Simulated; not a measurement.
**Lattice dynamics of (AlP)2(GaAs)1 [001] superlattice, started as zinc blende**

Aim: the vibrations of (AlP)2(GaAs)1 [001] superlattice, started as zinc blende, their spectra, and whether the structure is stable.

Program: an electronic-structure code. Level of theory: DFT PBEsol, scalar-relativistic, plane waves, PAW. Results are calculated unless marked as measured.

The structure was built from a prototype and need not be the compound's stable phase.

### 1. The starting structure

The structure is orthorhombic, space group Imm2 (No. 44). The conventional cell has a = 3.906 Å, b = 3.906 Å, c = 16.570 Å, α = 90.00°, β = 90.00°, γ = 90.00°. Nearest to Al lie 2 P at 2.39 Å and 2 As at 2.39 Å. Al has 4 P at 2.39 Å nearest. Nearest to As lie 2 Ga at 2.39 Å and 2 Al at 2.39 Å. Nearest to Ga lie 2 As at 2.39 Å and 2 P at 2.39 Å. P has 4 Al at 2.39 Å nearest. P has 2 Ga at 2.39 Å and 2 Al at 2.39 Å nearest. Farther neighbours are not listed.

### 2. Coarse relaxation

The start is far from rest, so a relaxation with loose tolerances brings it close first.

input.yaml reads:

```yaml
crystal:
  lattice:
    - [2.76167, 2.76167, 0.0]
    - [-2.76167, 2.76167, 0.0]
    - [2.76167, 0.0, 8.285]
  atoms:
    - { symbol: Al, position: [0.0, 0.0, 0.0] }
    - { symbol: Al, position: [0.333333, 0.666667, 0.333333] }
    - { symbol: As, position: [0.083333, 0.416667, 0.833333] }
    - { symbol: Ga, position: [0.666667, 0.333333, 0.666667] }
    - { symbol: P, position: [0.416667, 0.083333, 0.166667] }
    - { symbol: P, position: [0.75, 0.75, 0.5] }
kpoints:
  mp_grid: { grid: [6, 6, 6] }
hamiltonian:
  xc: pbesol
scf:
  occupations: { method: gaussian, width: 0.1 }
output:
  forces: true
  stress: true
  eigenvalues: true
relax:
  adjacent_minimum: "off"
  f_tol: 0.05
  max_steps: 80
  cell: { stress_tol: 0.5 }
```

Launch:

```console
> dft run input.yaml --threads 8 --pin off --max-ram 14336MiB --backend cpu --events-out ev --progress --plain --runs-dir out
```

Numbers of over 12 decimals in the logs are rounded to 6 here.

The log of the run:

```text
[...]
- [2.769074, 2.769074, 0]
    - [-2.767882, 2.767882, 0]
    - [2.768478, 0.000595929, 8.276574]
  atoms:
    - { symbol: Al, position: [-0.00401929, 0.00401929, 0.00803858] }
    - { symbol: Al, position: [0.333085, 0.666915, 0.333831] }
    - { symbol: As, position: [0.083557, 0.416443, 0.832886] }
    - { symbol: Ga, position: [0.670803, 0.329197, 0.658393] }
    - { symbol: P, position: [0.414462, 0.085538, 0.171076] }
    - { symbol: P, position: [0.752112, 0.747888, 0.495776] }
[key lines of the parts left out:]
SCF converged after 4 iterations
Free energy (F): -11088.218545 eV
Fermi energy:    6.775294 eV
P = ⅓ Tr σ = -0.0362 GPa (-0.362 kbar)
```

It took 7.3 s on 8 threads of Arm Neoverse V2, shared host; peak memory 0.6 GiB.

The steps of the relaxation:

```csv
step,energy less that of the first step (eV),largest force component (eV/Å),pressure (GPa),volume (Å³)
1,0.0000,0.7482,0.40,126.38
2,-0.0492,0.0393,-0.04,126.87
3*,-0.0493,0.0393,-0.04,126.87
```

Relaxation steps marked * repeat the geometry before them on a plane-wave basis chosen anew for their cell, so energy and pressure can jump there.

The run keeps the 4 symmetry operations that it works with, so distortions that break them were not tested.

```csv
"conventional cell, symmetrised",before,after,change
a (Å),3.906,3.914,+0.2 %
b (Å),3.906,3.916,+0.3 %
c (Å),16.570,16.553,-0.1 %
volume (Å³/atom),21.06,21.15,+0.4 %
```

The atoms that moved most (Å, as changes of fractional coordinates times the final cell):

```csv
atom,dx,dy,dz,length
Ga4,0.000,0.000,-0.068,0.068
Al1,0.000,0.000,0.067,0.067
P5,0.000,0.000,0.036,0.036
P6,0.000,0.000,-0.035,0.035
```

Final coordinates:

```cif
data_structure
_symmetry_space_group_name_H-M 'P 1'
_symmetry_Int_Tables_number 1
_cell_length_a 3.9161
_cell_length_b 3.9144
_cell_length_c 8.7273
_cell_angle_alpha 102.959
_cell_angle_beta 77.035
_cell_angle_gamma 90.000
_cell_volume 126.87
loop_
_atom_site_label
_atom_site_type_symbol
_atom_site_fract_x
_atom_site_fract_y
_atom_site_fract_z
_atom_site_occupancy
Al1 Al 0.99598 0.00402 0.00804 1
Al2 Al 0.33308 0.66692 0.33383 1
As3 As 0.08356 0.41644 0.83289 1
Ga4 Ga 0.67080 0.32920 0.65839 1
P5 P 0.41446 0.08554 0.17108 1
P6 P 0.75211 0.74789 0.49578 1
```

Numbers from this step:

```
pressure           : -0.03616 GPa
gap on the k-mesh  : 1.336 eV
volume per atom    : 21.15 Å³
direct gap on mesh : 1.516 eV
```

In this step the volume went from 21.06 to 21.15 Å³/atom.

### 3. Bringing the structure to rest

The cell and atoms are relaxed, since residual forces and stress would shift the frequencies.

input.yaml reads:

```yaml
crystal:
  lattice:
    - [2.7690742959, 2.7690742959, 0.0]
    - [-2.7678824387, 2.7678824387, 0.0]
    - [2.7684783673, 0.0005959286, 8.2765739835]
  atoms:
    - { symbol: Al, position: [-0.0040192886, 0.0040192886, 0.0080385772] }
    - { symbol: Al, position: [0.3330846472, 0.6669153528, 0.3338307057] }
    - { symbol: As, position: [0.0835570622, 0.4164429378, 0.8328858756] }
    - { symbol: Ga, position: [0.6708034548, 0.3291965452, 0.6583930903] }
    - { symbol: P, position: [0.4144620523, 0.0855379477, 0.1710758954] }
    - { symbol: P, position: [0.7521120721, 0.7478879279, 0.4957758557] }
kpoints:
  mp_grid: { grid: [6, 6, 6] }
hamiltonian:
  xc: pbesol
scf:
  occupations: { method: gaussian, width: 0.02 }
output:
  forces: true
  stress: true
  eigenvalues: true
  write_density: true
  write_potential: true
  elf: true
  volumetric_format: npy
relax:
  adjacent_minimum: "off"
  f_tol: 0.005
  max_steps: 80
  cell: { stress_tol: 0.05 }
```

The log of the run:

```text
[...]
Crystal: 6 atoms, lattice volume = 126.871 Å³
Basis set: ecut = 420 eV, 2527 PW (Γ), exchange–correlation on 54×54×120 points (8 copies of the dense FFT grid, shifted against one another)
Bands: 28, of which v1, the nominal top of the filled ones, is band 22 counted from 1 (21 counted from 0)
Symmetry: 4 space group operations
[...]
k-points: 46 of 216 (time reversal used)
[...]
SCF iter   1: F=—  HF=-11088.230817 eV  |F-HF|=—  |Δ(HF+E_count)|=         —  Δρ=3.59e-3  dr2=3.24e-2  ethr=1.77e-3  ⟨swp⟩=8.3  Hψ=6969  notcnv=0
[...]
SCF iter   7: F=-11088.218545 eV  HF=-11088.218545 eV  |F-HF|=9.64e-10  |Δ(HF+E_count)|=   5.91e-7  Δρ=4.72e-6  dr2=4.14e-8  ethr=2.27e-10  ⟨swp⟩=16.1  Hψ=10365  notcnv=0
SCF 1 converged in 7 iterations: F = -11088.218545 eV  dr2 = 4.14e-8
[...]
relax step   1: F+E_penalty+E_count = -11088.21854539 eV  Δ(F+E_penalty+E_count) = +0.000e0 eV  max|allowed force component| = 3.929e-2 eV/Å  Δτ_max = 0.0000 Å  P = -0.036 GPa  Ω = 126.871 Å³  (7 SCF iters, dr2 threshold 1.00e-7 eV, accepted)
Crystal: 6 atoms, lattice volume = 126.809 Å³
[...]
SCF iter   5: F=-11088.218763 eV  HF=-11088.218763 eV  |F-HF|=5.53e-9  |Δ(HF+E_count)|=   3.56e-8  Δρ=3.37e-6  dr2=1.33e-8  ethr=2.19e-10  ⟨swp⟩=11.0  Hψ=9353  notcnv=0
SCF 2 converged in 5 iterations: F = -11088.218763 eV  dr2 = 1.33e-8
relax step   2: F+E_penalty+E_count = -11088.21876255 eV  Δ(F+E_penalty+E_count) = -2.172e-4 eV  max|allowed force component| = 7.924e-3 eV/Å  Δτ_max = 0.0049 Å  P = +0.003 GPa  Ω = 126.809 Å³  energy of the carried Pulay correction = +1.272e-5 eV  (5 SCF iters, dr2 threshold 9.65e-8 eV, accepted)
Crystal: 6 atoms, lattice volume = 126.812 Å³
[...]
SCF iter   4: F=-11088.218768 eV  HF=-11088.218768 eV  |F-HF|=7.20e-10  |Δ(HF+E_count)|=  8.37e-10  Δρ=7.29e-7  dr2=7.29e-10  ethr=8.92e-12  ⟨swp⟩=9.1  Hψ=7974  notcnv=0
SCF 3 converged in 4 iterations: F = -11088.218768 eV  dr2 = 7.29e-10
relax step   3: F+E_penalty+E_count = -11088.21876777 eV  Δ(F+E_penalty+E_count) = -5.213e-6 eV  max|allowed force component| = 1.780e-3 eV/Å  Δτ_max = 0.0006 Å  P = +0.001 GPa  Ω = 126.812 Å³  energy of the carried Pulay correction = +1.199e-5 eV  (4 SCF iters, dr2 threshold 3.92e-9 eV, accepted)
[...]
SCF iter   1: F=—  HF=-11088.218760 eV  |F-HF|=—  |Δ(HF+E_count)|=         —  Δρ=2.05e-6  dr2=3.07e-9  ethr=3.91e-7  ⟨swp⟩=3.3  Hψ=10209  notcnv=0
eigensolver tolerance schedule: the retry pair's looser diagonalisation over-reported the residual by 55983.08 of it (diagonalisation noise at an unbounded share of the residual, at the tolerance the schedule requests for it); recorded, not acted on — ethr = c·dr2/N_el stays at c = 1.0e-1
SCF iter   2: F=—  HF=-11088.218753 eV  |F-HF|=—  |Δ(HF+E_count)|=   7.01e-6  Δρ=8.63e-7  dr2=6.94e-10  ethr=6.98e-12  ⟨swp⟩=4.2  Hψ=3580  notcnv=0
[...]
SCF iter   4: F=-11088.218753 eV  HF=-11088.218753 eV  |F-HF|=1.46e-11  |Δ(HF+E_count)|=  6.00e-11  Δρ=1.40e-7  dr2=2.52e-11  ethr=1.00e-12  ⟨swp⟩=8.5  Hψ=7263  notcnv=0
SCF 4 converged in 4 iterations: F = -11088.218753 eV  dr2 = 2.52e-11
relax step   4: F+E_penalty+E_count = -11088.21875308 eV  Δ(F+E_penalty+E_count) = +1.469e-5 eV  max|allowed force component| = 1.782e-3 eV/Å  Δτ_max = 0.0000 Å  P = +0.001 GPa  Ω = 126.812 Å³  stress off target by 3.37e-3 GPa  SCF on the basis re-selected at this cell (its energy is not comparable with the rows above)  (4 SCF iters)
basis re-selected at this cell: Δ(F+E_penalty+E_count) = +1.469e-5 eV, ΔP = -0.000 GPa vs the last step (what re-selecting the basis moved, of the pressure what is left beyond the Pulay correction that the steps carried, after the strain that the cell walked since its last selection, with what the two solves' SCF thresholds leave and, on support functions, any second-order correction that the steps lacked; it is no m [...]
SCF converged after 4 iterations
Free energy (F): -11088.218753 eV
[...]
Internal energy: -11088.218753 eV  (E = F + TS)
E sigma→0 (E₀):  -11088.218753 eV
Fermi energy:    6.780653 eV
[...]
--- Forces (eV/Å), atoms counted from 1 ---
  atom   1  Al    -0.00000000    -0.00000000     0.00015459
  atom   2  Al    -0.00000000    -0.00000000    -0.00121259
  atom   3  As     0.00000000    -0.00000000     0.00092902
  atom   4  Ga    -0.00000000    -0.00000000    -0.00169303
  atom   5  P      0.00000000     0.00000000     0.00003916
  atom   6  P      0.00000000     0.00000000     0.00178234
  max |Σ_I F_I| component: 5.25e-7 eV/Å
--- Stress (GPa, compression-positive) ---
        0.000492       0.002874      -0.000000
        0.002874       0.000492      -0.000000
       -0.000000       0.000000       0.000661
  P = ⅓ Tr σ = 0.0005 GPa (0.005 kbar)
--- Band table (eV; the first three rows and the last of 46) ---
  k-point 0: bands = [... 18 lower, 4.2584, 6.0400, 6.1078, 6.1113, 7.6354, 8.0710, 8.3937, 8.9617, ... 2 higher]
  k-point 1: bands = [... 18 lower, 4.4332, 5.6696, 5.9871, 5.9934, 7.6363, 8.1245, 8.4745, 8.9510, ... 2 higher]
  k-point 2: bands = [... 18 lower, 4.7582, 4.9385, 5.6966, 5.7133, 7.5305, 8.1095, 8.6876, 9.5348, ... 2 higher]
  k-point 45: bands = [... 18 lower, 3.3014, 3.3848, 3.6264, 3.6616, 7.6663, 8.3125, 8.4361, 9.1867, ... 2 higher]
--- Relaxed structure (3 steps of the walk, 3 accepted, 1 SCFs on fresh bases) ---
[...]
cell:  # Å, volume = 126.8122 Å³
    - [2.768288, 2.768288, 0]
    - [-2.767801, 2.767801, 0]
    - [2.768044, 0.000243482, 8.275324]
  atoms:
    - { symbol: Al, position: [-0.00375929, 0.00375929, 0.00751859] }
    - { symbol: Al, position: [0.333030, 0.666970, 0.333940] }
    - { symbol: As, position: [0.083578, 0.416422, 0.832843] }
    - { symbol: Ga, position: [0.670671, 0.329329, 0.658658] }
    - { symbol: P, position: [0.414630, 0.085370, 0.170740] }
    - { symbol: P, position: [0.751850, 0.748150, 0.496301] }
```

The job ended after 9.1 s (8 threads; peak memory 0.6 GiB; 67 s of CPU time).

Little changed from the start: no atom moved by 0.005 Å and no cell edge by 0.1 %.

Numbers from this step:

| Property | Result |
| --- | --- |
| pressure | 5.48e-4 GPa |
| gap on the k-mesh | 1.339 eV |
| volume per atom | 21.14 Å³ |
| direct gap on mesh | 1.524 eV |

Valence density in the ac plane of the conventional cell at fractional y = 0.500, with atoms of Al and As and Ga and P within 0.2 Å of it. It is the smooth field of the valence electrons, not physical close to the nuclei.

Ten steps, logarithmic in the rise over the least value, from '0' (0 e/Å³) to '9' (19 e/Å³), each cell a mean:
```
00000000000100
11000000000001
00000000000000
00000000000000
00001222211000
00122221232110
11223322333211
00122222222110
00010000000100
10000000000001
00000000000000
00000000000000
00001233221000
00123699852110
22223688743222
98422222222359
97421000001258
21100000000012
00000000000000
00000000000000
00011222221000
00122221232110
11223322332211
00112222222110
```
Columns run along a (3.9 Å), rows up along c (16.6 Å), edges of the conventional cell, whose origin can differ from the input's. Atoms in or near the plane, at fractional coordinates: Al at (0.00, 0.00), Al at (0.00, 0.67), As at (0.50, 0.42), Ga at (0.00, 0.33), P at (0.50, 0.09), P at (0.50, 0.75).

Electrostatic potential energy in the ac plane of the conventional cell at fractional y = 0.500, with atoms of Al and As and Ga and P within 0.2 Å of it. With pseudopotentials it is smooth inside the atoms' cores, unlike the true potential.

Values in eV, 24 rows by 14 columns, each cell a mean:
```
 -7  -9  -8  -1   5   8   9  10   9   7   3  -5  -9  -8
  3   4   6   8   9  10  10  10  10   9   8   7   5   3
 10  10  10  10  10  10  10  10  10  10  10  10  10  10
 11  11  11  10  10  10   9   9  10  10  10  10  11  11
 10  10  10   9   6   2  -3  -5  -1   4   7   9  10  10
  9   9   8   4 -10 -33 -41 -42 -40 -24  -2   6   8   9
 -4  -2   1   2  -8 -27 -38 -40 -35 -20  -1   2   0  -3
 -2  -6 -10  -4   3   4   2   1   3   4   1  -8 -10  -4
 -6  -9  -9  -2   5   8   9   9   9   7   3  -6 -10  -7
  1   2   5   7   8   9  10  10  10   9   8   6   4   2
 10  10  10  10  10  10  10  10  10  10  10  10  10  10
 11  11  10  10  10   9   9   9   9   9  10  10  10  11
 10  10  10   8   5   0  -3  -4  -2   2   6   9  10  10
  9   9   7   2  -9  -3   7   8   4  -8  -5   5   8   9
 -2   0   2   1  -7  -6   2   3  -1  -8  -4   3   1  -1
-16 -16 -13  -3   3   3   1   0   2   3   2  -8 -15 -16
-16 -16 -13  -3   5   8   9   9   9   7   3  -8 -15 -16
 -1   1   4   7   9   9  10  10  10   9   8   6   3   0
  9  10  10  10  10  10  10  10  10  10  10  10  10   9
 11  11  10  10  10   9   9   9   9  10  10  10  10  11
 10  10  10   8   5   0  -6  -8  -4   2   7   9  10  10
  8   8   7   3 -12 -35 -43 -43 -41 -27  -3   6   8   8
 -5  -3   0   2  -6 -24 -35 -37 -32 -17  -1   2  -1  -4
 -1  -6 -11  -4   3   5   4   3   4   5   1  -8 -10  -3
```
Columns run along a (3.9 Å; values clipped at the 3rd and 97th percentile), rows up along c (16.6 Å), edges of the conventional cell, whose origin can differ from the input's. Atoms in or near the plane, at fractional coordinates: Al at (0.00, 0.00), Al at (0.00, 0.67), As at (0.50, 0.42), Ga at (0.00, 0.33), P at (0.50, 0.09), P at (0.50, 0.75).

ELF in the ac plane of the conventional cell at fractional y = 0.500, with atoms of Al and As and Ga and P within 0.2 Å of it. It is the smooth field of the valence electrons, not physical close to the nuclei.

Values, 24 rows by 14 columns, each cell a mean:
```
0.12 0.12 0.18 0.27 0.29 0.26 0.22 0.21 0.24 0.27 0.29 0.22 0.14 0.12
0.35 0.33 0.26 0.18 0.10 0.05 0.03 0.02 0.03 0.07 0.13 0.22 0.29 0.34
0.12 0.10 0.08 0.05 0.03 0.03 0.02 0.03 0.03 0.03 0.04 0.06 0.09 0.11
0.02 0.02 0.03 0.06 0.12 0.19 0.25 0.27 0.23 0.16 0.09 0.04 0.03 0.02
0.03 0.07 0.18 0.36 0.53 0.65 0.71 0.72 0.69 0.61 0.46 0.28 0.13 0.05
0.18 0.33 0.57 0.73 0.74 0.51 0.23 0.18 0.32 0.63 0.75 0.67 0.47 0.25
0.32 0.59 0.84 0.91 0.90 0.74 0.42 0.31 0.54 0.84 0.92 0.90 0.76 0.45
0.10 0.17 0.50 0.80 0.84 0.82 0.77 0.75 0.79 0.83 0.84 0.71 0.34 0.11
0.11 0.10 0.16 0.29 0.34 0.31 0.28 0.27 0.29 0.33 0.33 0.23 0.12 0.11
0.31 0.29 0.24 0.16 0.10 0.05 0.03 0.03 0.04 0.07 0.12 0.19 0.26 0.30
0.11 0.10 0.08 0.05 0.04 0.04 0.05 0.05 0.04 0.04 0.05 0.06 0.09 0.10
0.02 0.03 0.04 0.08 0.17 0.28 0.36 0.38 0.33 0.24 0.13 0.06 0.03 0.02
0.03 0.07 0.19 0.38 0.53 0.60 0.63 0.63 0.62 0.58 0.47 0.30 0.14 0.05
0.16 0.27 0.47 0.59 0.59 0.46 0.29 0.25 0.34 0.52 0.60 0.56 0.39 0.21
0.27 0.35 0.52 0.70 0.70 0.55 0.38 0.33 0.44 0.63 0.72 0.64 0.44 0.30
0.10 0.11 0.23 0.40 0.58 0.65 0.61 0.60 0.63 0.64 0.51 0.32 0.18 0.09
0.09 0.12 0.21 0.25 0.27 0.26 0.22 0.21 0.24 0.27 0.26 0.24 0.17 0.10
0.24 0.24 0.22 0.18 0.12 0.06 0.03 0.03 0.04 0.08 0.15 0.20 0.23 0.24
0.12 0.10 0.08 0.05 0.04 0.04 0.04 0.04 0.04 0.04 0.05 0.07 0.09 0.11
0.02 0.02 0.04 0.08 0.18 0.29 0.38 0.41 0.35 0.25 0.13 0.06 0.03 0.02
0.04 0.08 0.21 0.41 0.59 0.70 0.74 0.74 0.72 0.66 0.52 0.32 0.15 0.06
0.20 0.35 0.59 0.74 0.73 0.46 0.16 0.11 0.25 0.60 0.76 0.69 0.50 0.27
0.30 0.57 0.83 0.91 0.90 0.76 0.47 0.36 0.59 0.85 0.92 0.90 0.75 0.43
0.12 0.14 0.43 0.75 0.81 0.79 0.74 0.72 0.76 0.80 0.81 0.65 0.28 0.10
```
Columns run along a (3.9 Å), rows up along c (16.6 Å), edges of the conventional cell, whose origin can differ from the input's. Atoms in or near the plane, at fractional coordinates: Al at (0.00, 0.00), Al at (0.00, 0.67), As at (0.50, 0.42), Ga at (0.00, 0.33), P at (0.50, 0.09), P at (0.50, 0.75).

In this step the volume went from 21.15 to 21.14 Å³/atom.

(Continued in part 2 of 3.)

[Logs are printed without paths, hosts, clocks, repeated set-up lines and the standing remarks that a program may print on its own settings, such as how far it seeks lower states.]

[Hosts, paths, dates, database ids (printed as entryN), source tags and the programs' standing remarks are cut or masked in the printed files.]
